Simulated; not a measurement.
# LiCaCl3 (model cell, started as cubic perovskite with Ca in the octahedra): following an unstable mode, part 3 of 3

Aim: this structure of LiCaCl3 (model cell, started as cubic perovskite with Ca in the octahedra) is to be tested for unstable modes, and one is followed downhill.

DFT PBEsol, scalar-relativistic, plane waves, PAW; PAW set soft_1.

So far. Step 5 (Energy along the mode, all amplitudes (two of the runs …): The lowest of the steps tried is the last one, at 0.6 Å, 33.1 meV/atom below the parent; the bottom of the well need not coincide with a step. Step 7 (The new phase in its own primitive cell): The largest force component left is 0.38 meV/Å and the pressure is 0.000 GPa, within the tolerances set. The cell now holds 31.12 Å³/atom. The relaxed cell has a = 7.418, c = 9.798 Å (conventional setting).

The structure was built from a prototype and need not be the compound's stable phase.

## 8. Modes of the new phase, k-mesh 6×6×6

A relaxed structure may still be a saddle point, so its zone-centre modes are computed. The response to a homogeneous field gives the Born charges and the dielectric tensor.

input.yaml

```yaml
crystal:
  lattice:
    - [3.7088061333, 2.1412802194, 3.2659195292]
    - [-3.7088061333, 2.1412802194, 3.2659195292]
    - [0.0, -4.2825604388, 3.2659195292]
  atoms:
    - { symbol: Li, position: [0.1705244973, 0.1705244973, 0.1705244973] }
    - { symbol: Ca, position: [0.4911297474, 0.4911297474, 0.4911297474] }
    - { symbol: Cl, position: [0.4523625566, 0.9863639152, 0.4523625566] }
    - { symbol: Cl, position: [0.9863639152, 0.4523625566, 0.4523625566] }
    - { symbol: Cl, position: [0.4523625566, 0.4523625566, 0.9863639152] }
kpoints:
  mp_grid: { grid: [6, 6, 6] }
hamiltonian:
  xc: pbesol
  pseudopotentials: { kind: paw, paw: { folder: soft_1 }, xc_functional: pbe }
scf:
  occupations: { method: fixed }
output:
  eigenvalues: true
phonons:
  method: dfpt
  dielectric: true
  rigid_motions: translations
```

Run with:

```console
$ dft run input.yaml --threads 4 --pin off --max-ram 16384MiB --backend cpu --events-out ev --progress --plain --runs-dir out
```

Numbers of over 12 decimals in the logs are rounded to 6 here.

Log:

```text
[...]
Crystal: 5 atoms, lattice volume = 155.620 Å³
Basis set: ecut = 420 eV, 3011 PW (Γ), exchange–correlation on 72×72×72 points (8 copies of the dense FFT grid, shifted against one another)
Bands: 22, of which v1, the nominal top of the filled ones, is band 17 counted from 1 (16 counted from 0)
Symmetry: 6 space group operations
k-points: 112 of 216 (irreducible under 1 space group operation, time reversal used)
[...]
SCF iter   1: F=—  HF=-5191.967336 eV  |F-HF|=—  |Δ(HF+E_count)|=         —  Δρ=4.92e-2  dr2=7.53e0  ethr=3.10e-3  ⟨swp⟩=6.7  Hψ=13825  notcnv=0  defer=280
[...]
SCF iter  12: F=-5189.384939 eV  HF=-5189.384939 eV  |F-HF|=2.18e-11  |Δ(HF+E_count)|=  6.15e-10  Δρ=8.45e-8  dr2=1.64e-11  ethr=1.00e-12  ⟨swp⟩=17.4  Hψ=21169  notcnv=0
SCF 1 converged in 12 iterations: F = -5189.384939 eV  dr2 = 1.64e-11
[...]
NSCF: frozen V_eff on 6 k-points
DFPT response loops at Γ: preconditioner auto → none (the input reference at scf.mixing.eps_inf says where Resta's filter doesn't serve); β = 0.50; Broyden in place of MSR1
SCF converged after 12 iterations
Free energy (F): -5189.384939 eV
[...]
Internal energy: -5189.384939 eV  (E = F + TS)
E sigma→0 (E₀):  -5189.384939 eV
Fermi energy:    -0.231216 eV
[...]
--- Band table (eV; the first three rows and the last of 112) ---
  k-point 0: bands = [... 13 lower, -0.9617, -0.6422, -0.6422, -0.6032, 4.6673, 5.3910, 5.4044, 5.4044, ... 1 higher]
  k-point 1: bands = [... 13 lower, -1.0608, -0.7569, -0.7068, -0.6218, 4.8815, 5.4123, 5.5175, 5.6005, ... 1 higher]
  k-point 2: bands = [... 13 lower, -1.3041, -0.8665, -0.8577, -0.6328, 5.2956, 5.5525, 5.8981, 6.0404, ... 1 higher]
  k-point 111: bands = [... 13 lower, -1.7204, -0.5578, -0.5578, -0.2312, 5.9478, 6.8492, 6.8492, 6.8572, ... 1 higher]
--- Phonons (Γ-DFPT): 6 representative perturbations + reference, on 112 of 216 k-points (Σ response iterations 20) ---
  k mesh reduced under 1 symmetry operation, with k and −k counted as one. Each operation leaves every solved perturbation unchanged. A smaller set is not considered because the run solves the response to a homogeneous field
  ASR residual: 6.369e-5 → 0.000e0 eV/Å²; symmetrization residual: 1.086e-5 eV/Å²
  ASR residual per site (eV/Å²): 1.12e-5 9.92e-6 6.04e-5 6.04e-5 6.37e-5
[...]
ε∞ (high-frequency dielectric tensor):
        2.370987    -0.000000     0.000000
       -0.000000     2.370987     0.000000
        0.000000     0.000000     2.354218
  ε⁰ (static dielectric tensor: ions relaxed, cell fixed):
        5.768183     0.000000     0.000000
        0.000000     5.768183    -0.000000
        0.000000    -0.000000     4.679036
  ε⁰ − ε∞ (ionic part):
        3.397196     0.000000     0.000000
        0.000000     3.397196    -0.000000
        0.000000    -0.000000     2.324818
  softest optical mode at Γ: 25.37 cm⁻¹; the repairs (sum rule, projections) moved no ω² at Γ by more than (2.62 cm⁻¹)²
  Born effective charges Z* (e; rows j = field, columns β = displacement):
    site 0:
         1.06235   -0.00000    0.00000
        -0.00000    1.06235   -0.00000
         0.00000    0.00000    0.88373
    site 1:
         2.35268   -0.00000    0.00000
        -0.00000    2.35268   -0.00000
         0.00000    0.00000    2.48735
    site 2:
        -1.38633    0.42954    0.42218
         0.42954   -0.89035   -0.24374
         0.40462   -0.23361   -1.12369
    site 3:
        -1.38633   -0.42954   -0.42218
        -0.42954   -0.89035   -0.24374
        -0.40462   -0.23361   -1.12369
    site 4:
        -0.64236    0.00000   -0.00000
         0.00000   -1.63433    0.48749
        -0.00000    0.46722   -1.12369
  Z* charge neutrality: 2.687e-5 e pre-enforcement
  k-mesh period / interband length: 32.3 Å / 1.29 Å = 25.01 at k = (0.0000, 0.0000, 0.0000), direct gap 5.271 eV — 14 or more, which is no proof of convergence
  optical modes at Γ without the LO–TO term, one row a degenerate level:
      ω (cm⁻¹)  modes    IR ((D/Å)²/amu)
         25.37      1             0.0000
         77.79      2             0.2229
         97.48      2             2.1081
        154.72      1             1.4933
        238.99      2             5.1564
        257.11      1             6.3483
        296.14      2            12.8730
        328.24      1             1.2076
  optical modes at Γ + LO–TO along q̂ = [1.0000, 0.0000, 0.0000]:
      ω (cm⁻¹)  modes    IR ((D/Å)²/amu)
         25.37      1             0.0000
         77.79      1             0.1115
         78.92      1             0.0083
         97.48      1             1.0541
        114.01      1             0.3287
        154.72      1             1.4933
        238.99      1             2.5782
        251.64      1             0.3828
[...]
optical modes at Γ + LO–TO along q̂ = [0.0000, 1.0000, 0.0000]:
      ω (cm⁻¹)  modes    IR ((D/Å)²/amu)
[...]
257.11      1             6.3483
        296.14      1             6.4365
        328.24      1             1.2076
        369.68      1             9.4605
  optical modes at Γ + LO–TO along q̂ = [0.0000, 0.0000, 1.0000]:
      ω (cm⁻¹)  modes    IR ((D/Å)²/amu)
         25.37      1             0.0000
         77.79      2             0.2229
         97.48      2             2.1081
        167.79      1             0.3329
        238.99      2             5.1564
        296.14      2            12.8730
        305.40      1             2.0103
        359.22      1             6.7059
```

It took 1.7 min on 4 threads of Arm Neoverse V1, shared host; peak memory 1.7 GiB.

This step gave:

```
sum-rule residual before enforcement                    : 6.37e-5 eV/Å²
miss of the charge sum rule                             : 2.69e-5 e
point group                                             : 3m
highest optical mode at the zone centre (no LO-TO term) : 328.2 cm⁻¹
lowest optical zone-centre mode                         : 25.37 cm⁻¹
mean high-frequency dielectric constant                 : 2.365
largest Born charge (third of the trace)                : 2.398 e
mean static dielectric constant                         : 5.405
top of the zone-centre spectrum with the field          : 369.7 cm⁻¹
```

Without the LO-TO term. Patterns of degenerate modes are one choice out of their space. Modes at Γ, with each element's share of the kinetic energy:

```
mode  frequency (cm⁻¹)  symmetry  Li %  Ca %  Cl %
   1               0.0  acoustic     5    26    69
   2               0.0  acoustic     5    26    69
   3               0.0  acoustic     5    26    69
   4              25.4        A2     0     0   100
   5              77.8         E     8     2    90
   6              77.8         E     8     2    90
   7              97.5         E     0    33    67
   8              97.5         E     0    33    67
   9             154.7        A1     2    44    54
  10             239.0         E     8    38    54
  11             239.0         E     8    38    54
  12             257.1        A1     9    26    65
  13             296.1         E    79     1    20
  14             296.1         E    79     1    20
  15             328.2        A1    85     4    12
```

Displacements in mode 4 (25.4 cm⁻¹), the largest set to 1:
```
Li1  0.00  0.00  0.00
Ca2  0.00  0.00  0.00
Cl3 -0.50 -0.87  0.00
Cl4 -0.50  0.87  0.00
Cl5  1.00  0.00  0.00
```

Displacements in mode 9 (154.7 cm⁻¹), the largest set to 1:
```
Li1  0.00  0.00 -0.47
Ca2  0.00  0.00  1.00
Cl3 -0.51  0.29 -0.35
Cl4  0.51  0.29 -0.35
Cl5  0.00 -0.58 -0.35
```

Optical modes at the zone centre, without and with the macroscopic field of the longitudinal modes; each column is sorted by frequency, so a row need not hold one and the same mode. Modes with and without the field, by row:

```
rank among optical modes  no field (cm⁻¹)  q along (1, 0, 0) (cm⁻¹)  q along (0, 0, 1) (cm⁻¹)
                       1             25.4                      25.4                      25.4
                       2             77.8                      77.8                      77.8
                       3             77.8                      78.9                      77.8
                       4             97.5                      97.5                      97.5
                       5             97.5                       114                      97.5
                       6            154.7                     154.7                     167.8
                       7              239                       239                       239
                       8              239                     251.6                       239
                       9            257.1                     257.1                     296.1
                      10            296.1                     296.1                     296.1
                      11            296.1                     328.2                     305.4
                      12            328.2                     369.7                     359.2
```

Born charge (rows field, columns displacement) (e), principal values of the symmetric part by kind of site:

```
atom  atoms with these values    low  middle   high   mean
 Li1                        1   0.88    1.06   1.06   1.00
 Ca2                        1   2.35    2.35   2.49   2.40
 Cl3                        3  -1.92   -0.84  -0.64  -1.13
```

In full for Cl3:

```
-1.39  0.43  0.42
 0.43 -0.89 -0.24
 0.40 -0.23 -1.12
```

High-frequency dielectric tensor:

```
2.37 0.00 0.00
0.00 2.37 0.00
0.00 0.00 2.35
```

Static dielectric tensor (ions relaxed, fixed cell):

```
5.77 0.00 0.00
0.00 5.77 0.00
0.00 0.00 4.68
```

Transverse modes. Infrared lines, with heights relative to the strongest:

```
position (cm⁻¹)  label  relative intensity
             25     A2                 0.0
             78      E                 1.7
             98      E                  16
            155     A1                  12
            239      E                  40
            257     A1                  49
            296      E                 100
            328     A1                 9.4
```

Before it was imposed, the acoustic sum rule was missed by 6.4e-5 eV/Å² and the charge sum rule by 2.7e-5 e. Small misses are needed for a sound result but don't prove that mesh and cutoff are converged. The lowest optical mode is real, 25.4 cm⁻¹.

## 9. What came out

```json
{
  "unstable mode of the parent": "q = (0, 0, 0), 181i cm⁻¹",
  "depth at the lowest point sampled": "33.1 meV/atom",
  "largest atomic shift at that point": "0.6 Å",
  "space group reached (within 0.01 Å)": "R3m",
  "energy gained over the parent (first relaxation, on the mesh of the frozen mode)": "181 meV/atom",
  "volume per atom, phase reached": "31.1 Å³",
  "gap on the k-mesh, phase reached": "4.90 eV",
  "lowest optical zone-centre mode, phase reached": "25.4 cm⁻¹",
  "highest optical mode at the zone centre (no LO-TO term), phase reached": "328 cm⁻¹"
}
```

What this shows: Along this mode the structure falls into R3m, 181 meV/atom below the parent. At the parent's cell the well is 33.09 meV/atom deep on the steps tried, with its lowest point at a shift of 0.6 Å. That is the last step tried, so the steps alone don't bracket the bottom of the well. Relaxing atoms and cell changes the gain by +147.44 meV/atom against the lowest step (energies at zero smearing). Most of the total comes from this relaxation. The new phase has no imaginary mode at the zone centre of its cell; other wavevectors were not checked. Of the 6 patterns followed to their end from this parent, this one ends 54.7 meV/atom above the lowest, Imma. Each path keeps the symmetry of its pattern, so a lower phase may lie along a pattern not tried. The PAW files were made for PBE and serve the other functionals too. The starting cell was built on a prototype and not taken from a measurement, so the phase need not exist.

[Logs are printed without paths, hosts, clocks, repeated set-up lines and the standing remarks that a program may print on its own settings, such as how far it seeks lower states.]

[Hosts, paths, dates, database ids (printed as entryN), source tags and the programs' standing remarks are cut or masked in the printed files.]
